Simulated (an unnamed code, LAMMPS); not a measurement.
# An extra electron or hole in a frame of Li+ triflate in propylene carbonate and dimethoxyethane from 470 K (166 atoms), part 2 of 4

Does an extra electron or hole in a frame of Li+ triflate in propylene carbonate and dimethoxyethane from 470 K (166 atoms) stay spread out, or do the atoms trap it?

unnamed code; Kohn-Sham DFT, r2SCAN+D4, PAW (set soft_2), plane waves.

The cell: 42 C, 30 O, 84 H, 2 S, 6 F and 2 Li. The network of contacts between molecules at the start is that of the classical potential that made the cell. Sampling is at Γ alone, for a cell whose shortest periodic width is 13 Å. The liquid is relaxed first.

So far. Step 2 (Single point at the start): The r.m.s. force at the start is 1.2 eV/Å. Step 3 (Relaxation): The relaxation converged after 44 steps, 11.0 eV below its start, with a largest force component of 0.049 eV/Å.

### 4. Single point at the relaxed geometry

One more single point at the end of the walk gives the fuller output and checks the residual forces.

input.yaml

```yaml
crystal:
  lattice:
    - [12.83239, 0.0, 0.0]
    - [0.0, 12.83239, 0.0]
    - [0.0, 0.0, 12.83239]
  atoms:
    - { symbol: C, position: [0.95276, 0.858, 0.91924] }
    - { symbol: O, position: [0.05506, 0.81837, 0.93134] }
    - { symbol: C, position: [0.08119, 0.75034, 0.84789] }
    - { symbol: C, position: [0.18461, 0.69924, 0.87007] }
    - { symbol: O, position: [0.18257, 0.62832, 0.95532] }
    - { symbol: C, position: [0.13212, 0.53314, 0.93007] }
    [... 154 atom lines left out ...]
    - { symbol: C, position: [0.29299, 0.60201, 0.53699] }
    - { symbol: F, position: [0.27297, 0.52981, 0.46359] }
    - { symbol: F, position: [0.28675, 0.55571, 0.62993] }
    - { symbol: F, position: [0.39136, 0.63452, 0.52315] }
    - { symbol: Li, position: [0.67627, 0.41107, 0.00338] }
    - { symbol: Li, position: [0.96628, 0.71823, 0.52308] }
kpoints:
  mp_grid: { grid: [1, 1, 1] }
hamiltonian:
  xc: r2scan
  dispersion: d4
scf:
  occupations: { method: fixed }
output:
  forces: true
  stress: true
  populations: intrinsic
  dos:
    method: { smearing: { sigma: 0.1 } }
    de: 0.1
    projected: { site_lists: { C: [C], F: [F], H: [H], Li: [Li], O: [O] } }
  eigenvalues: true
  write_density: true
  write_potential: true
  volumetric_format: npy
```

Launch:

```bash
> dft run input.yaml --threads 8 --pin off --max-ram 15872MiB --backend cpu --events-out ev --progress --plain --runs-dir out
```

Numbers of over 12 decimals in the logs are rounded to 6 here.

The log of the run:

```text
[...]
Crystal: 166 atoms, lattice volume = 2113.113 Å³
Basis set: ecut = 500 eV, 53715 PW (Γ), exchange–correlation on 384×384×384 points (64 copies of the dense FFT grid, shifted against one another)
Bands: 412, of which v1, the nominal top of the filled ones, is band 246 counted from 1 (245 counted from 0)
Symmetry: 1 space group operations
[...]
k-points: 1
[...]
SCF iter   1: F=—  HF=-36044.425998 eV  |F-HF|=—  |Δ(HF+E_count)|=         —  Δρ=8.02e-3  dr2=1.32e0  dr2_τ=1.27e1  ethr=1.77e-3  ⟨swp⟩=5.0  Hψ=1548  notcnv=0  defer=164
[...]
SCF iter  11: F=-36043.000515 eV  HF=-36043.000515 eV  |F-HF|=1.46e-7  |Δ(HF+E_count)|=   8.75e-7  Δρ=1.12e-6  dr2=2.81e-8  dr2_τ=3.86e-9  ethr=2.03e-11  ⟨swp⟩=24.0  Hψ=4375  notcnv=0
SCF 1 converged in 11 iterations: F = -36043.000515 eV  dr2 = 2.81e-8
[...]
WARN: The output density's exchange-correlation potential varies sharply where the density is thin. Do not read a vacuum level from v_tot or v_xc, or from such a field of the output density. On a cell that repeats whose density bears no net charge and no dipole along the vacuum's axis use v_es (v_loc + v_h of the components); [...]
SCF converged after 11 iterations
Free energy (F): -36043.000515 eV
[...]
Internal energy: -36043.000515 eV  (E = F + TS)
E sigma→0 (E₀):  -36043.000515 eV
Fermi energy:    -1.566611 eV
[...]
--- Forces (eV/Å), atoms counted from 1 ---
  atom   1  C      0.00061021    -0.00191790     0.00119183
  atom   2  O      0.00189305    -0.00136279    -0.00831292
  atom   3  C      0.00059786     0.00699232     0.00447966
  atom   4  C     -0.00163385    -0.00408949     0.00045757
  atom   5  O     -0.00416918    -0.00631709    -0.00382005
  atom   6  C     -0.00095570    -0.00271160    -0.00074799
  atom   7  H      0.00049513    -0.00142027    -0.00142987
  atom   8  H      0.01339753     0.01692771    -0.00731185
  atom   9  H      0.00291168     0.00724940    -0.00280695
  atom  10  H     -0.00022238    -0.00003992    -0.00035631
  atom  11  H      0.00025298    -0.00200218    -0.00070891
  atom  12  H     -0.00029329    -0.00250623    -0.00085343
  atom  13  H     -0.00098125     0.00172753     0.00242035
  atom  14  H     -0.00705417     0.00523461     0.01160475
[...]
atom 165  Li     0.00490011    -0.00373249     0.00373764
  atom 166  Li    -0.00084567     0.00064362    -0.01021892
  max |Σ_I F_I| component: 2.95e-4 eV/Å
--- Stress (GPa, compression-positive) ---
       -0.309126       0.003141      -0.008867
        0.003142      -0.333147       0.017240
       -0.008869       0.017240      -0.407166
  P = ⅓ Tr σ = -0.3498 GPa (-3.498 kbar)
--- Band table (eV) ---
[...]
--- intrinsic populations: 166 sites ---
  site symbol       q [e]
     0      C      4.2893
     1      O      6.4136
     2      C      4.1155
[...]
165     Li      2.2312
  spilling = -0.000000 (of n_electrons = 492.000000)
```

It took 51 s on 8 threads of Arm Neoverse V2, shared host; peak memory 5.8 GiB.

The program notes that the exchange-correlation potential is rough where the density is thin.

Numbers from this run:

* free energy: -36043.0005 eV
* free energy per atom: -217.1265 eV/atom
* SCF cycles: 11
* pressure: -0.3498 GPa
* r.m.s. force component: 0.0114 eV/Å
* longest force: 0.06269 eV/Å
* Fermi energy: -1.567 eV
* gap (highest filled to lowest empty level): 5.191 eV

Intrinsic-atomic-orbital charges by element and coordination:

```csv
element,coordination,atoms,mean charge (e),spread,least,most
C,all,42,-0.0802,0.346,-0.548,0.731
C,3,4,0.717,0.0085,0.707,0.731
C,4,38,-0.164,0.242,-0.548,0.609
F,all,6,-0.291,0.0049,-0.296,-0.281
H,all,84,0.177,0.0179,0.133,0.215
Li,all,2,0.773,0.0045,0.769,0.778
O,all,30,-0.531,0.225,-0.997,-0.341
O,1,7,-0.768,0.216,-0.959,-0.511
O,2,18,-0.464,0.193,-0.997,-0.341
O,3,5,-0.444,0.0069,-0.453,-0.435
S,all,2,2.30,0.001,2.30,2.30
```

States in the cell by windows of 1 eV, zero at the Fermi level; the larger projections on atomic orbitals stand beside the total:

```
from (eV)  to (eV)  total   O p   C p   H s   F p  C s
      -14      -13    8.1   0.8   0.5   0.9   1.4  3.1
      -13      -12   18.9   3.5   1.8   4.5   0.1  8.3
      -12      -11   12.2   0.9   1.7   3.7   0.0  4.6
      -11      -10   15.2   3.1   3.5   2.3   1.5  2.9
      -10       -9   25.8   4.2   6.1   3.1   5.7  3.5
       -9       -8    6.9   2.3   2.0   0.5   0.6  0.1
       -8       -7   24.3   7.7  10.7   3.7   0.1  0.5
       -7       -6   47.3  14.3  18.5   6.0   5.0  0.9
       -6       -5   60.8  18.0  19.4   8.2  10.3  0.5
       -5       -4   38.0   4.8  17.5   8.2   6.4  0.2
       -4       -3   47.6  15.1  19.6  11.0   0.1  0.2
       -3       -2   35.2  20.6   7.4   5.0   0.2  0.1
       -2       -1   38.8  28.2   4.6   3.9   0.7  0.4
       -1        0   19.7  14.7   1.8   2.7   0.0  0.1
        0        1    1.3   0.9   0.2   0.2   0.0  0.0
        1        5    0.0   0.0   0.0   0.0   0.0  0.0
```

With fixed occupations the program's Fermi level is the highest filled level; weight inside the gap is the broadening of levels at its edges.

Between -26 and -14 eV lie 76 more states.

Not all projections were asked for or kept, so they needn't add up to the total.

The levels nearest the highest filled one (over half full), pooled over k-points and spins:

```
level less the highest filled one (eV)  occupation
                                -0.597           2
                                -0.440           2
                                -0.275           2
                                -0.244           2
                                -0.176           2
                                     0           2
                                  5.19           0
                                  5.55           0
                                  5.64           0
                                  5.72           0
                                  5.81           0
                                  5.81           0
```

Valence density in the bc plane at fractional x = 0.217, with atoms of H and C and S and O within 0.2 Å of it. It is the smooth field of the valence electrons, not physical close to the nuclei.

Ten steps, logarithmic in the rise over the least value, from '0' (0.0 e/Å³) to '9' (6.3 e/Å³), each cell a mean:
```
345555553100000011223688531110000012
555432321000000012224677654431001234
666421000000000012322345667652112566
776521112321000012221135666531012566
454321246653100000100136753210001234
121101246763100000000124431000000001
100000134543100000000001100000000001
221001223332110000122110012343200012
321012333221110001234311135787420123
210012332111110000133323357898521012
000001221101121000112345656775310000
111100000012332112333345655653100122
322210000001222113554323567763101345
422110000000000012443212479985211355
211000000000000000111001368874100122
000000000000000000001111124431000000
000000000000000000123442100100000000
000000000000000001246763111221000000
000000000000000012356653113553100000
000000000000000002356653113553100000
000123320000000001246642111222100000
002356531000000000123321000000000000
123567642000000000001111100000000000
235677653100000001112344310000000001
```
Columns run along b (12.8 Å), rows up along c (12.8 Å). Atoms in or near the plane, at fractional coordinates: H at (0.66, 0.80), C at (0.13, 0.03), H at (0.94, 0.87), H at (0.60, 0.27), H at (0.57, 0.14), H at (0.77, 0.20), H at (0.96, 0.44), S at (0.71, 0.53), O at (0.75, 0.42).

Electrostatic potential energy in the bc plane at fractional x = 0.217, with atoms of H and C and S and O within 0.2 Å of it. With pseudopotentials it is smooth inside the atoms' cores, unlike the true potential.

Ten even steps from '0' (-36 eV) to '9' (5 eV), each cell a mean:
```
876655668999999999999622799999999999
767889999999999999999733678889999998
014899999999999999999987302479998534
004799999999999999999987314789998433
667899997689999999999982178999999988
999999995379999999999987699999999999
999999998889999999999999999999999999
899999998788999999999999999999999998
789999998889999999999999998314999997
999999999999999999999888753001899999
999999999999999999998875100037999999
999999999999888999988875000168999999
999999999999888999878887520169999856
899999999999999999999999840018999735
999999999999999999999999972149999999
999999999999999999999999999999999999
999999999999999999998579999999999999
999999999999999999986148999999999999
999999999999999999861268998548999999
999999999999999999873379998548999999
999998899999999999971289999999999999
999874589999999999997899999999999999
998510489999999999999999999999999999
887200379999999999999999999999999999
```
Columns run along b (12.8 Å; values clipped at the 3rd and 97th percentile), rows up along c (12.8 Å). Atoms in or near the plane, at fractional coordinates: H at (0.66, 0.80), C at (0.13, 0.03), H at (0.94, 0.87), H at (0.60, 0.27), H at (0.57, 0.14), H at (0.77, 0.20), H at (0.96, 0.44), S at (0.71, 0.53), O at (0.75, 0.42).

Filled and empty levels are parted by 5.19 eV (at Γ alone); a semilocal functional tends to put such gaps too low. In a disordered cell it changes from sample to sample and from frame to frame. Mean intrinsic-atomic-orbital charges: C -0.08, F -0.29, H +0.18, Li +0.77, O -0.53, S +2.30 e.

### 5. An extra electron, atoms held

The electron count changes by one with the atoms held: a vertical process, on a uniform background, with spin and a narrow Fermi–Dirac smearing. Its energy against the neutral cell hangs on the program's zero of potential.

input.yaml

```yaml
crystal:
  lattice:
    - [12.83239, 0.0, 0.0]
    - [0.0, 12.83239, 0.0]
    - [0.0, 0.0, 12.83239]
  atoms:
    [... the 166 atom lines of step 4 ...]
total_charge: -1
kpoints:
  mp_grid: { grid: [1, 1, 1] }
hamiltonian:
  xc: r2scan
  dispersion: d4
scf:
  occupations: { method: fermi_dirac, width: 0.01 }
  lower_state_search: "off"
output:
  forces: true
  stress: true
  populations: true
  dos:
    method: { smearing: { sigma: 0.08 } }
    de: 0.1
    projected: { site_lists: { C: [C], F: [F], H: [H], Li: [Li], O: [O] } }
  eigenvalues: true
  write_density: true
  write_potential: true
  volumetric_format: npy
magnetization:
  spin_polarized: true
  initial_magnetization: 1
```

The log of the run:

```text
[...]
Crystal: 166 atoms, lattice volume = 2113.113 Å³
Basis set: ecut = 500 eV, 53715 PW (Γ), exchange–correlation on 384×384×384 points (64 copies of the dense FFT grid, shifted against one another)
Bands: 413, of which v1, the nominal top of the filled ones, is band 247 counted from 1 (246 counted from 0)
Symmetry: 1 space group operations
[...]
k-points: 1
[... 17 lines on functional and potentials left out ...]
Starting moments: Σ|m| = 1 μB on 166 of 166 sites
[...]
SCF iter   1: F=-35944.997306 eV  HF=-36122.226167 eV  |F-HF|=1.77e2  |Δ(HF+E_count)|=         —  Δρ=5.44e-2 (↑5.42e-2 ↓5.44e-2)  dr2=2.66e2  dr2_τ=6.37e0  dr2_m=4.61e-2  M=1.000 μB ∫|m|=1.040 μB  β_m=1.00  ethr=3.10e-3  ⟨swp⟩=5.0  Hψ=3438  notcnv=0  defer=222
[...]
spin=Collinear: Resta preconditioning applied to the charge; magnetization (m = ρ↑ − ρ↓) channel mixes plain (no charge-response kernel on spin).
SCF iter   2: F=-36016.960614 eV  HF=-36062.840906 eV  |F-HF|=4.59e1  |Δ(HF+E_count)|=         —  Δρ=3.32e-2 (↑3.32e-2 ↓3.31e-2)  dr2=8.76e1  dr2_τ=8.25e-1  dr2_m=3.01e-2  M=0.764 μB ∫|m|=0.870 μB  β_m=0.30  ethr=3.10e-3  ⟨swp⟩=3.0  Hψ=1471  notcnv=0  defer=317
[...]
SCF iter   8: F=-36039.684399 eV  HF=-36039.673585 eV  |F-HF|=1.08e-2  |Δ(HF+E_count)|=   3.67e-2  Δρ=2.91e-4 (↑2.91e-4 ↓2.78e-4)  dr2=1.99e-3  dr2_τ=4.12e-5  dr2_m=1.11e-3  M=1.000 μB ∫|m|=1.069 μB  β_m=1.20  ethr=3.92e-6  ⟨swp⟩=5.0  Hψ=981  notcnv=0  defer=317
[...]
spin-set hold released at iteration 8 (site moments contracting): the magnetisation degrees of freedom join the quasi-Newton model from the next iteration; the mixer history was flushed
SCF iter   9: F=-36039.686536 eV  HF=-36039.683632 eV  |F-HF|=2.90e-3  |Δ(HF+E_count)|=   1.00e-2  Δρ=1.55e-4 (↑1.55e-4 ↓1.20e-4)  dr2=6.14e-3  dr2_τ=1.46e-5  dr2_m=6.51e-5  M=1.000 μB ∫|m|=1.064 μB  β_m=1.20  ethr=4.03e-7  ⟨swp⟩=6.0  Hψ=1638  notcnv=0  defer=317  κ⁻¹=1.0e0(r=1)
[...]
SCF iter  27: F=-36039.691542 eV  HF=-36039.691543 eV  |F-HF|=5.25e-7  |Δ(HF+E_count)|=   4.04e-6  Δρ=1.64e-7 (↑1.64e-7 ↓1.41e-7)  dr2=4.03e-9  dr2_τ=2.61e-11  dr2_m=1.05e-10  M=1.000 μB ∫|m|=1.057 μB  ethr=5.13e-12  ⟨swp⟩=11.0  Hψ=6341  notcnv=0
SCF 1 converged in 27 iterations: F = -36039.691542 eV  dr2 = 4.03e-9
[...]
WARN: The input density's exchange-correlation potential varies sharply where the density is thin. Do not read a vacuum level from v_tot or v_xc, or from such a field of the output density. On a cell that repeats whose density bears no net charge and no dipole along the vacuum's axis use v_es (v_loc + v_h of the components); [...]
this state was not tested for a lower state beside it, because the mixer in use, unlike msr1, does not test its closes by its own steps (another_mixer; see scf.mixing.algorithm and scf.lower_state_search)
SCF converged after 27 iterations
Magnetization: 1.0000 μB (247.0000 up, 246.0000 down)
Absolute magnetization: 1.0584 μB (∫|ρ↑−ρ↓|, with the PAW one-centre terms)
[...]
Per-site moments (μB) at R_I (Å): [(0.000190842, 0.449605), (0.000126825, 0.584245), (5.545481947108595e-5, 0.452526), (0.000277335, 0.450401), (-0.000135303, 0.585676), [...]
Free energy (F): -36039.691542 eV
[...]
Internal energy: -36039.691542 eV  (E = F + TS)
E sigma→0 (E₀):  -36039.691542 eV
Entropy (-TS):   -0.000000 eV (-0.000 meV/atom)
Fermi energy:    3.320833 eV
[...]
--- Forces (eV/Å), atoms counted from 1 ---
  atom   1  C     -0.00092172     0.00022608    -0.00090409
  atom   2  O     -0.00664081    -0.00109905    -0.01638520
  atom   3  C      0.00347654    -0.00154350    -0.00241628
  atom   4  C     -0.00022268    -0.00636513     0.00141365
  atom   5  O     -0.02798105    -0.00688601    -0.02929815
  atom   6  C      0.01036803     0.00910007     0.00208747
  atom   7  H     -0.00046198    -0.00660827    -0.00127639
  atom   8  H      0.01301699     0.02317298    -0.00709264
  atom   9  H      0.00044094     0.00310669    -0.00182552
  atom  10  H     -0.00095870    -0.00434029     0.00069505
  atom  11  H      0.00010468     0.00497007    -0.00334258
  atom  12  H      0.00418545    -0.00857674    -0.00560940
  atom  13  H      0.00464033     0.01005188     0.00560016
  atom  14  H     -0.00364200     0.00490236     0.01101234
[...]
atom 165  Li    -0.03241546    -0.00138505     0.02944890
  atom 166  Li    -0.03947946    -0.00607010    -0.02341203
  max |Σ_I F_I| component: 1.40e-4 eV/Å
--- Stress (GPa, compression-positive) ---
       -0.330300       0.016897      -0.003851
        0.016899      -0.391398      -0.000272
       -0.003853      -0.000271      -0.449776
  P = ⅓ Tr σ = -0.3905 GPa (-3.905 kbar)
--- Band table (eV) ---
[...]
--- Löwdin populations: 166 sites ---
  site symbol       q [e]    m [muB]
     0      C      4.2190     0.0008
     1      O      6.3659     0.0002
     2      C      4.0541     0.0004
[...]
165     Li      2.2392     0.0096
  spilling = 0.015464 (of n_electrons = 493.000000)
```

It took 4.5 min on 8 threads; peak memory 8.4 GiB; 35 min of CPU time.

The program notes that the stability of the SCF solution was not settled.

An extra electron, atoms held: the energy stands 3.31 eV above that of the reference, with a moment of 1.00 μB.

The levels nearest the highest filled one (over half full), pooled over k-points and spins:

```
level less the highest filled one (eV)  occupation
                                 -5.06           1
                                 -4.80           1
                                 -4.80           1
                                     0           1
                                 0.314           0
                                 0.330           0
                                 0.548           0
                                 0.690           0
```

Spin density in the bc plane at fractional x = 0.217, with atoms of H and C and S and O within 0.2 Å of it.

Ten even steps from '0' (-0.49 × 1e-3 e/Å³) to '9' (7.27 × 1e-3 e/Å³), each cell a mean:
```
000000000111111100000000000000000000
000100000111110000000000000000000000
100000000000000000000000121000000000
111000000000000000000000121000000000
010000000100000000000000000000000000
000000000100000000000000000000000000
000000000000000000000000000000000000
000000000111110000000000000000000000
000000000111110000000000000000000000
000000000111000000000000110001000000
000000000000000000000001210000000000
000011111110001100000001100100000000
000011111111111110000000000000001110
000012222222221111000000000330001110
000112333333222111100000000210001110
111122333333322211100000000000011111
111223344444332211000000000000111111
122233344444332210013100000000111111
122233334444332210157200000000011111
112222333333332210033000000000011111
111111122222222211000000000000011111
100012001122222111100000000000011111
000269510111111111100000000000000000
000012310011111111000000000000000000
```
Columns run along b (12.8 Å), rows up along c (12.8 Å). Atoms in or near the plane, at fractional coordinates: H at (0.66, 0.80), C at (0.13, 0.03), H at (0.94, 0.87), H at (0.60, 0.27), H at (0.57, 0.14), H at (0.77, 0.20), H at (0.96, 0.44), S at (0.71, 0.53), O at (0.75, 0.42).

(Continued in part 3 of 4.)

[Logs are printed without paths, hosts, clocks, repeated set-up lines and the standing remarks that a program may print on its own settings, such as how far it seeks lower states.]

[Hosts, paths, dates, database ids (printed as entryN), source tags and the programs' standing remarks are cut or masked in the printed files.]
